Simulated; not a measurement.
**Simulated STM of Rh(110)-(2x1)-O added row**

Aim: Tersoff-Hamann images and vacuum spectra of Rh(110)-(2x1)-O added row.

Program: an electronic-structure code. Level of theory: plane-wave DFT, LDA, built-in PAW, in the first sound run; inputs show where later runs differ. Results are calculated unless marked as measured.

## (1) The starting structure

The cell holds 10 atoms: 9 Rh and 1 O. Its edges and angles: a = 3.800 Å, b = 5.374 Å, c = 22.474 Å, α = 90.0°, β = 90.0°, γ = 90.0°. Vacuum lies along c.

## (2) Relaxation

The structure is relaxed first, because levels and dipoles at a surface follow the positions of the outer atoms.

File input.yaml:

```yaml
crystal:
  lattice:
    - [3.8, 0.0, 0.0]
    - [0.0, 5.374011537, 0.0]
    - [0.0, 0.0, 22.474011537]
  atoms:
    - { symbol: Rh, position: [0.0, 0.0, 0.3782146319] }
    - { symbol: Rh, position: [0.0, 0.5, 0.3782146319] }
    - { symbol: Rh, position: [0.5, 0.25, 0.43799492] }
    - { symbol: Rh, position: [0.5, 0.75, 0.43799492] }
    - { symbol: Rh, position: [0.0, 0.0, 0.497775208] }
    - { symbol: Rh, position: [0.0, 0.5, 0.497775208] }
    - { symbol: Rh, position: [0.5, 0.25, 0.5575554961] }
    - { symbol: Rh, position: [0.5, 0.75, 0.5575554961] }
    - { symbol: Rh, position: [0.0, 0.0, 0.6173357842] }
    - { symbol: O, position: [0.5, 0.0, 0.6217853681] }
kpoints:
  mp_grid: { grid: [7, 5, 1] }
hamiltonian:
  xc: lda
scf:
  occupations: { method: fermi_dirac, width: 0.1 }
  convergence: { dr2_threshold: 1.0e-08 }
efield:
  axis: 3
  dipole_correction: true
  ramp_position: 0.97
  ramp_width: 0.06
relax:
  f_tol: 0.015
  max_steps: 90
  constraints: [{ sites: [0, 1, 2, 3] }]
output:
  write_potential: true
  write_density: true
  volumetric_format: npy
```

Launch:

```console
$ dft run input.yaml --threads 4 --pin off --max-ram 6144MiB --backend cpu --events-out ev --progress --plain --runs-dir out
```

Numbers of over 12 decimals in the logs are rounded to 6 here.

The program printed:

```text
Engine: dft, x86_64-unknown-linux-gnu
Pseudopotentials: kind: paw
Pseudopotential: Rh, paw, valence charge 17, recommended cutoff 420 eV (normal), Rh.paw
Pseudopotential: O, paw, valence charge 6, recommended cutoff 420 eV (normal), O.paw
Functional definition: SPW92
  exchange = slater_x
  correlation = pw_c
Crystal: 10 atoms, lattice volume = 458.947 Å³
Basis set: ecut = 420 eV, 8919 PW (Γ)
Bands: 96, of which v1, the nominal top of the filled ones, is band 80 counted from 1 (79 counted from 0)
Symmetry: 4 space group operations
Space group: Pmm2 (ITA 25), of the structure as read, at distance tolerance 7.7e-5 Å
k-points: 12 of 35
Non-local potential: Rh, projectors of the file, l = 0: 3, l = 1: 2, l = 2: 2, l = 3: 1
Non-local potential: O, projectors of the file, l = 0: 2, l = 1: 2, l = 2: 1
PAW form: soft (Blöchl's): semilocal exchange-correlation on the pseudo side does not see the compensation charge
PAW frozen core: Rh, regenerated for the run's functional, and the local potential with it (the file was generated under x = pbe(κ = 0.804, μ = 0.219515), c = pbe(β = 0.066725))
PAW frozen core: O, regenerated for the run's functional, and the local potential with it (the file was generated under x = pbe(κ = 0.804, μ = 0.219515), c = pbe(β = 0.066725))
PAW one-centre angular grid: Rh, 590 points (default); XC on 64 Gauss nodes
PAW one-centre angular grid: O, 110 points (default); XC on 64 Gauss nodes
Initial density: superposition of atomic densities (neutral atoms: chi_scale 0, normalization atom), corrected by the library's trained network
Initial wavefunctions: pseudopotential atomic-orbital guess
Functional: x = slater, c = lda
SCF iter   1: F=—  HF=-57054.153969 eV  |F-HF|=—  |Δ(HF+E_count)|=         —  Δρ=1.41e-2  dr2=2.39e0  ethr=1.77e-3  p=0.010 e·Å  D=3.84e-3 V/Å  ΔV_dip=-0.09 eV  dr2_dipole=5.35e-1  V_vac-E_F(+/−)=4.50/4.59 eV  ⟨swp⟩=7.8  Hψ=4985  notcnv=0  defer=11
efield: sawtooth ramp at fractional position 0.9700 (set: `efield.ramp_position`, or a place that a band, a saddle search or an elastic batch's reference lends), width 0.0600; the density the first Hamiltonian is built on has a dipole p = 0.010 e·Å; the dipole correction subtracts the counter field D = 3.84e-3 V/Å, which shifts the + side's vacuum level by -0.09 eV against the − side's; the planar-averaged density in the ramp window peaks in size at 1.8e-5 e/Å³
preconditioner: auto → LDOS  [metal: Δε(μ)=0.010 eV  Ē_g=5.755 eV  σ=0.100 eV  W_gap=0.02  n_scr=96 (ndim 8)  ℏωp=16.2 eV  f_vac=0.642  D(μ)=16.43/eV (n_scr^D=136)  β→1.0]
SCF iter   2: F=—  HF=-57054.071478 eV  |F-HF|=—  |Δ(HF+E_count)|=   8.25e-2  Δρ=8.44e-3  dr2=2.57e-1  ethr=1.51e-3  p=-0.003 e·Å  D=-1.27e-3 V/Å  ΔV_dip=0.03 eV  dr2_dipole=3.41e-3  V_vac-E_F(+/−)=4.96/4.93 eV  ⟨swp⟩=2.3  Hψ=2026  notcnv=0  defer=20
SCF iter   3: F=—  HF=-57054.029089 eV  |F-HF|=—  |Δ(HF+E_count)|=   4.24e-2  Δρ=2.83e-3  dr2=4.53e-2  ethr=1.62e-4  p=0.010 e·Å  D=3.92e-3 V/Å  ΔV_dip=-0.09 eV  dr2_dipole=2.12e-3  V_vac-E_F(+/−)=4.83/4.92 eV  ⟨swp⟩=3.0  Hψ=2706  notcnv=0  defer=20
SCF iter   4: F=—  HF=-57054.021821 eV  |F-HF|=—  |Δ(HF+E_count)|=   7.27e-3  Δρ=6.86e-4  dr2=4.49e-3  ethr=2.85e-5  p=0.008 e·Å  D=3.01e-3 V/Å  ΔV_dip=-0.07 eV  dr2_dipole=1.97e-4  V_vac-E_F(+/−)=4.87/4.94 eV  ⟨swp⟩=2.0  Hψ=1594  notcnv=0  defer=20
SCF iter   5: F=—  HF=-57054.021890 eV  |F-HF|=—  |Δ(HF+E_count)|=   6.91e-5  Δρ=2.75e-4  dr2=6.32e-4  ethr=2.82e-6  p=0.007 e·Å  D=2.95e-3 V/Å  ΔV_dip=-0.07 eV  dr2_dipole=1.09e-6  V_vac-E_F(+/−)=4.89/4.96 eV  ⟨swp⟩=2.2  Hψ=1699  notcnv=0  defer=20
SCF iter   6: F=—  HF=-57054.022077 eV  |F-HF|=—  |Δ(HF+E_count)|=   1.86e-4  Δρ=7.38e-5  dr2=7.20e-5  ethr=3.97e-7  p=0.008 e·Å  D=3.05e-3 V/Å  ΔV_dip=-0.07 eV  dr2_dipole=3.78e-6  V_vac-E_F(+/−)=4.90/4.97 eV  ⟨swp⟩=1.9  Hψ=1275  notcnv=0  defer=20
SCF iter   7: F=—  HF=-57054.022088 eV  |F-HF|=—  |Δ(HF+E_count)|=   1.12e-5  Δρ=2.58e-5  dr2=6.16e-6  ethr=4.53e-8  p=0.008 e·Å  D=3.13e-3 V/Å  ΔV_dip=-0.07 eV  dr2_dipole=2.40e-9  V_vac-E_F(+/−)=4.90/4.97 eV  ⟨swp⟩=1.8  Hψ=1496  notcnv=0  defer=20
SCF iter   8: F=—  HF=-57054.021596 eV  |F-HF|=—  |Δ(HF+E_count)|=   4.92e-4  Δρ=8.43e-6  dr2=4.99e-7  ethr=3.88e-9  p=0.008 e·Å  D=3.16e-3 V/Å  ΔV_dip=-0.07 eV  dr2_dipole=1.77e-9  V_vac-E_F(+/−)=4.90/4.97 eV  ⟨swp⟩=1.7  Hψ=1454  notcnv=0  defer=20
SCF iter   9: F=—  HF=-57054.021599 eV  |F-HF|=—  |Δ(HF+E_count)|=   2.52e-6  Δρ=3.28e-6  dr2=9.31e-8  ethr=3.14e-10  p=0.008 e·Å  D=3.18e-3 V/Å  ΔV_dip=-0.07 eV  dr2_dipole=1.83e-8  V_vac-E_F(+/−)=4.90/4.97 eV  ⟨swp⟩=2.1  Hψ=1641  notcnv=0  defer=20
SCF iter  10: F=-57054.021599 eV  HF=-57054.021599 eV  |F-HF|=2.56e-8  |Δ(HF+E_count)|=   1.50e-7  Δρ=1.08e-6  dr2=8.04e-9  ethr=6.29e-12  p=0.008 e·Å  D=3.19e-3 V/Å  ΔV_dip=-0.07 eV  dr2_dipole=7.44e-11  V_vac-E_F(+/−)=4.90/4.97 eV  ⟨swp⟩=8.5  Hψ=8678  notcnv=0
SCF 1 converged in 10 iterations: F = -57054.021599 eV  dr2 = 8.04e-9
  greatest PAW one-centre occupation: 1.000 electrons in one spin orbital (limit 2), on the Rh atom at site 4 (counted from 0), in its partial waves of l = 0
relax step   1: F+E_penalty+E_count = -57054.02159916 eV  Δ(F+E_penalty+E_count) = +0.000e0 eV  max|allowed force component| = 1.563e0 eV/Å  Δτ_max = 0.0000 Å  (10 SCF iters, accepted)
Initial density: handed on by an earlier stage of this run
Initial wavefunctions: those handed on with the density
iter 1 solved again at ethr=1.63e-3 eV; its pass at ethr=3.10e-3 eV (dr2=2.59e0 eV) is discarded
SCF iter   1: F=—  HF=-57054.479509 eV  |F-HF|=—  |Δ(HF+E_count)|=         —  Δρ=1.88e-2  dr2=2.58e0  ethr=1.63e-3  p=0.008 e·Å  D=3.18e-3 V/Å  ΔV_dip=-0.07 eV  dr2_dipole=4.93e-1  V_vac-E_F(+/−)=4.86/4.93 eV  ⟨swp⟩=1.1  Hψ=4349  notcnv=0  defer=12
efield: sawtooth ramp at fractional position 0.9700 (set: `efield.ramp_position`, or a place that a band, a saddle search or an elastic batch's reference lends), width 0.0600; the density the first Hamiltonian is built on has a dipole p = 0.008 e·Å; the dipole correction subtracts the counter field D = 3.18e-3 V/Å, which shifts the + side's vacuum level by -0.07 eV against the − side's; the planar-averaged density in the ramp window peaks in size at 4.2e-6 e/Å³
preconditioner: auto → LDOS  [metal: Δε(μ)=0.033 eV  Ē_g=5.944 eV  σ=0.100 eV  W_gap=0.08  n_scr=96 (ndim 8)  ℏωp=16.2 eV  f_vac=0.647  D(μ)=15.78/eV (n_scr^D=130)  β→1.0]
[...]
SCF iter   8: F=—  HF=-57054.367049 eV  |F-HF|=—  |Δ(HF+E_count)|=   2.54e-7  Δρ=1.92e-6  dr2=2.16e-8  ethr=1.08e-10  p=-0.012 e·Å  D=-4.91e-3 V/Å  ΔV_dip=0.11 eV  dr2_dipole=1.67e-10  V_vac-E_F(+/−)=5.04/4.93 eV  ⟨swp⟩=2.2  Hψ=1714  notcnv=0  defer=22
SCF iter   9: F=-57054.367049 eV  HF=-57054.367049 eV  |F-HF|=6.43e-9  |Δ(HF+E_count)|=   3.93e-8  Δρ=7.08e-7  dr2=3.84e-9  ethr=6.29e-12  p=-0.012 e·Å  D=-4.91e-3 V/Å  ΔV_dip=0.11 eV  dr2_dipole=1.55e-10  V_vac-E_F(+/−)=5.04/4.93 eV  ⟨swp⟩=9.2  Hψ=7841  notcnv=0
SCF 3 converged in 9 iterations: F = -57054.367049 eV  dr2 = 3.84e-9
relax step   3: F+E_penalty+E_count = -57054.36704930 eV  Δ(F+E_penalty+E_count) = -5.887e-2 eV  max|allowed force component| = 6.889e-1 eV/Å  Δτ_max = 0.0534 Å  (9 SCF iters, accepted)
[...]
relax step   4: F+E_penalty+E_count = -57054.42579968 eV  Δ(F+E_penalty+E_count) = -5.875e-2 eV  max|allowed force component| = 1.798e-1 eV/Å  Δτ_max = 0.1175 Å  (10 SCF iters, accepted)
[...]
relax step   5: F+E_penalty+E_count = -57054.43070515 eV  Δ(F+E_penalty+E_count) = -4.905e-3 eV  max|allowed force component| = 6.265e-2 eV/Å  Δτ_max = 0.0312 Å  (9 SCF iters, accepted)
SCF iter   1: F=—  HF=-57054.431915 eV  |F-HF|=—  |Δ(HF+E_count)|=         —  Δρ=6.74e-4  dr2=1.97e-3  ethr=6.94e-6  p=-0.037 e·Å  D=-1.46e-2 V/Å  ΔV_dip=0.33 eV  dr2_dipole=2.76e-4  V_vac-E_F(+/−)=5.26/4.93 eV  ⟨swp⟩=2.2  Hψ=2228  notcnv=0  defer=22
efield: sawtooth ramp at fractional position 0.9700 (set: `efield.ramp_position`, or a place that a band, a saddle search or an elastic batch's reference lends), width 0.0600; the density the first Hamiltonian is built on has a dipole p = -0.037 e·Å; the dipole correction subtracts the counter field D = -1.46e-2 V/Å, which shifts the + side's vacuum level by +0.33 eV against the − side's; the planar-averaged density in the ramp window peaks in size at 1.2e-6 e/Å³
preconditioner: auto → LDOS  [metal: Δε(μ)=0.030 eV  Ē_g=5.865 eV  σ=0.100 eV  W_gap=0.08  n_scr=96 (ndim 8)  ℏωp=16.2 eV  f_vac=0.647  D(μ)=15.76/eV (n_scr^D=130)  β→1.0]
SCF iter   2: F=—  HF=-57054.431720 eV  |F-HF|=—  |Δ(HF+E_count)|=   1.95e-4  Δρ=3.38e-4  dr2=4.10e-4  ethr=1.24e-6  p=-0.038 e·Å  D=-1.49e-2 V/Å  ΔV_dip=0.34 eV  dr2_dipole=5.41e-5  V_vac-E_F(+/−)=5.27/4.93 eV  ⟨swp⟩=2.1  Hψ=2183  notcnv=0  defer=22
SCF iter   3: F=—  HF=-57054.431669 eV  |F-HF|=—  |Δ(HF+E_count)|=   5.10e-5  Δρ=1.14e-4  dr2=4.84e-5  ethr=2.58e-7  p=-0.037 e·Å  D=-1.47e-2 V/Å  ΔV_dip=0.33 eV  dr2_dipole=1.43e-6  V_vac-E_F(+/−)=5.26/4.93 eV  ⟨swp⟩=2.4  Hψ=2020  notcnv=0  defer=22
SCF iter   4: F=—  HF=-57054.431677 eV  |F-HF|=—  |Δ(HF+E_count)|=   7.63e-6  Δρ=2.57e-5  dr2=3.85e-6  ethr=3.04e-8  p=-0.038 e·Å  D=-1.48e-2 V/Å  ΔV_dip=0.33 eV  dr2_dipole=9.76e-8  V_vac-E_F(+/−)=5.27/4.93 eV  ⟨swp⟩=3.0  Hψ=2273  notcnv=0  defer=22
SCF iter   5: F=—  HF=-57054.431155 eV  |F-HF|=—  |Δ(HF+E_count)|=   5.22e-4  Δρ=7.05e-6  dr2=4.04e-7  ethr=2.42e-9  p=-0.038 e·Å  D=-1.48e-2 V/Å  ΔV_dip=0.33 eV  dr2_dipole=4.09e-8  V_vac-E_F(+/−)=5.27/4.93 eV  ⟨swp⟩=2.1  Hψ=1939  notcnv=0  defer=22
SCF iter   6: F=—  HF=-57054.431156 eV  |F-HF|=—  |Δ(HF+E_count)|=   1.31e-6  Δρ=2.49e-6  dr2=3.55e-8  ethr=2.54e-10  p=-0.038 e·Å  D=-1.48e-2 V/Å  ΔV_dip=0.33 eV  dr2_dipole=5.99e-12  V_vac-E_F(+/−)=5.27/4.93 eV  ⟨swp⟩=2.0  Hψ=1616  notcnv=0  defer=22
SCF iter   7: F=-57054.431156 eV  HF=-57054.431156 eV  |F-HF|=1.52e-8  |Δ(HF+E_count)|=   2.63e-7  Δρ=7.19e-7  dr2=2.00e-9  ethr=6.29e-12  p=-0.038 e·Å  D=-1.49e-2 V/Å  ΔV_dip=0.33 eV  dr2_dipole=6.92e-12  V_vac-E_F(+/−)=5.27/4.93 eV  ⟨swp⟩=10.0  Hψ=8284  notcnv=0
SCF 6 converged in 7 iterations: F = -57054.431156 eV  dr2 = 2.00e-9
relax step   6: F+E_penalty+E_count = -57054.43115614 eV  Δ(F+E_penalty+E_count) = -4.510e-4 eV  max|allowed force component| = 1.281e-2 eV/Å  Δτ_max = 0.0099 Å  (7 SCF iters, accepted)
NSCF: frozen V_eff on 12 k-points
the band table was solved once a step of the walk had ended and its energy, with any forces and stress, was formed, with the checks that follow a solve (5867 applications of the Hamiltonian). They found nothing against the state; the energy, forces and stress were not computed again (output.eigenvalues in the input reference)
WARN: The output density's exchange-correlation potential varies sharply where the density is thin. Do not read a vacuum level from v_tot or v_xc, or from such a field of the output density. On a cell that repeats whose density bears no net charge and no dipole along the vacuum's axis use v_es (v_loc + v_h of the components); under efield.dipole_correction with no amplitude use v_es + v_field, which holds any externa [...]
SCF converged after 7 iterations
Free energy (F): -57054.431156 eV
Harris-Foulkes:  -57054.431156 eV  (|F-HF|=1.52e-8)
Internal energy: -57053.913101 eV  (E = F + TS)
E sigma→0 (E₀):  -57054.172128 eV
Entropy (-TS):   -0.518055 eV (-51.806 meV/atom)
Fermi energy:    2.441289 eV
Dipole field:    D = -0.014853 V/Å  (p = -0.037672 e·Å, saw-weighted, corrected)
Work function:   Φ+ = 5.2676 eV   Φ− = 4.9338 eV
Levels:          The Fermi level and band energies are counted from a zero that moves with the ramp; work functions are not
--- Per-component energies (eV) ---
  E_band       = -3830.588179
  E_kinetic    = 5328.500568
  E_local      = -235289.829604  (includes V_loc(G=0)·N_el)
  E_nonlocal   = 3306.753491
  E_hartree    = 113958.805131
  E_xc         = -2047.157371
  E_vxc        = -2582.436550  (∫ρ·V_xc dr)
  E_paw        = -31326.368977  (= ΣΔE_a)
  E_vpaw       = -2510.475112  (= ΣTr[D̂ρ^β])
  E_aug_tail   = 0.009189  (compensation charges beyond the density's cutoff)
  E_efield     = 0.000280  (sawtooth field / dipole correction)
  E_vefield    = -0.719373  (∫n·V_field dr)
  E_ewald      = 89009.674931
  E_core_change = 5.699261  (= ΣΔE_core)
  E_smearing   = -0.518055  (= −TS)
  E_closure    = 0.000000  (closes the sum)
  Σ components = -57054.431156   (vs F -57054.431156, Δ=0.00e0)
--- Forces (eV/Å), atoms counted from 1 ---
  atom   1  Rh     0.00000000     0.00000000     0.72472186
  atom   2  Rh     0.00000000     0.00000000     1.29998654
  atom   3  Rh     0.00000000     0.27104326    -1.01326340
  atom   4  Rh     0.00000000    -0.27104326    -1.01326340
  atom   5  Rh     0.00000000     0.00000000    -0.01051429
  atom   6  Rh     0.00000000     0.00000000     0.01241260
  atom   7  Rh     0.00000000    -0.00207899     0.00119891
  atom   8  Rh     0.00000000     0.00207899     0.00119891
  atom   9  Rh     0.00000000     0.00000000     0.01063954
  atom  10  O      0.00000000     0.00000000    -0.01280928
  max |Σ_I F_I| component: 3.08e-4 eV/Å
--- Band table (eV; the first three rows and the last of 12) ---
  k-point 0: bands = [... 76 lower, 2.5106, 2.5694, 2.5777, 2.6786, 2.7389, 2.8050, 3.0328, 3.2026, ... 12 higher]
  k-point 1: bands = [... 76 lower, 2.1719, 2.3884, 2.5385, 2.5463, 2.7478, 2.8241, 2.8346, 3.0581, ... 12 higher]
  k-point 2: bands = [... 76 lower, 1.9256, 1.9975, 2.1484, 2.2525, 2.3898, 2.4848, 2.5094, 2.9576, ... 12 higher]
  k-point 11: bands = [... 76 lower, 1.7241, 1.8262, 2.1472, 2.2153, 2.3578, 2.5204, 2.6029, 2.7800, ... 12 higher]
--- Relaxed structure (6 steps of the walk, 6 accepted, 0 SCFs on fresh bases) ---
  F+E_penalty+E_count = -57054.43115614 eV   max|allowed force component| = 1.281e-2 eV/Å
  atoms:
    - { symbol: Rh, position: [0.0, 0.0, 0.378215] }
    - { symbol: Rh, position: [0.0, 0.500000, 0.378215] }
    - { symbol: Rh, position: [0.500000, 0.250000, 0.437995] }
    - { symbol: Rh, position: [0.500000, 0.750000, 0.437995] }
    - { symbol: Rh, position: [0.0, 0.0, 0.490413] }
    - { symbol: Rh, position: [0.0, 0.500000, 0.495080] }
    - { symbol: Rh, position: [0.500000, 0.253526, 0.552396] }
    - { symbol: Rh, position: [0.500000, 0.746474, 0.552396] }
    - { symbol: Rh, position: [0.0, 0.0, 0.606345] }
    - { symbol: O, position: [0.500000, 0.0, 0.624905] }
```

It took 23 s on 4 threads of AMD EPYC 9R45, shared host; peak memory 1.3 GiB; 86 s of CPU time.

This run has no spin polarisation although its electron count is odd.

Relaxation path:

| step | energy less that of the first step (eV) | largest force component (eV/Å) |
| --- | --- | --- |
| 1 | 0.0000 | 1.5629 |
| 2 | -0.2866 | 1.0251 |
| 3 | -0.3455 | 0.6889 |
| 4 | -0.4042 | 0.1798 |
| 5 | -0.4091 | 0.0626 |
| 6 | -0.4096 | 0.0128 |

The run keeps the 4 symmetry operations that it works with, so distortions that break them were not tested.

The atoms that moved most (Å):

```csv
atom,dx,dy,dz,length
Rh9,0.000,0.000,-0.247,0.247
Rh5,0.000,0.000,-0.165,0.165
Rh8,0.000,-0.019,-0.116,0.117
Rh7,0.000,0.019,-0.116,0.117
O10,0.000,0.000,0.070,0.070
Rh6,0.000,0.000,-0.061,0.061
```

Numbers from this step:

| Quantity | Value |
| --- | --- |
| energy at zero smearing | -57054.1721 eV |
| work function, upper face | 5.268 eV |
| work function, lower face | 4.934 eV |
| dipole along the normal | -0.03767 e·Å |
| step between the vacuum levels | 0.3338 eV |

The relaxation took 6 steps and lowered the energy by 0.41 eV; the largest force on the free atoms ends at 0.013 eV/Å.

The work function of the upper face is 5.27 eV.

[end of part 1 of 3]

[Logs are printed without paths, hosts, clocks, repeated set-up lines and the standing remarks that a program may print on its own settings, such as how far it seeks lower states.]

[Hosts, paths, dates, database ids (printed as entryN), source tags and the programs' standing remarks are cut or masked in the printed files.]
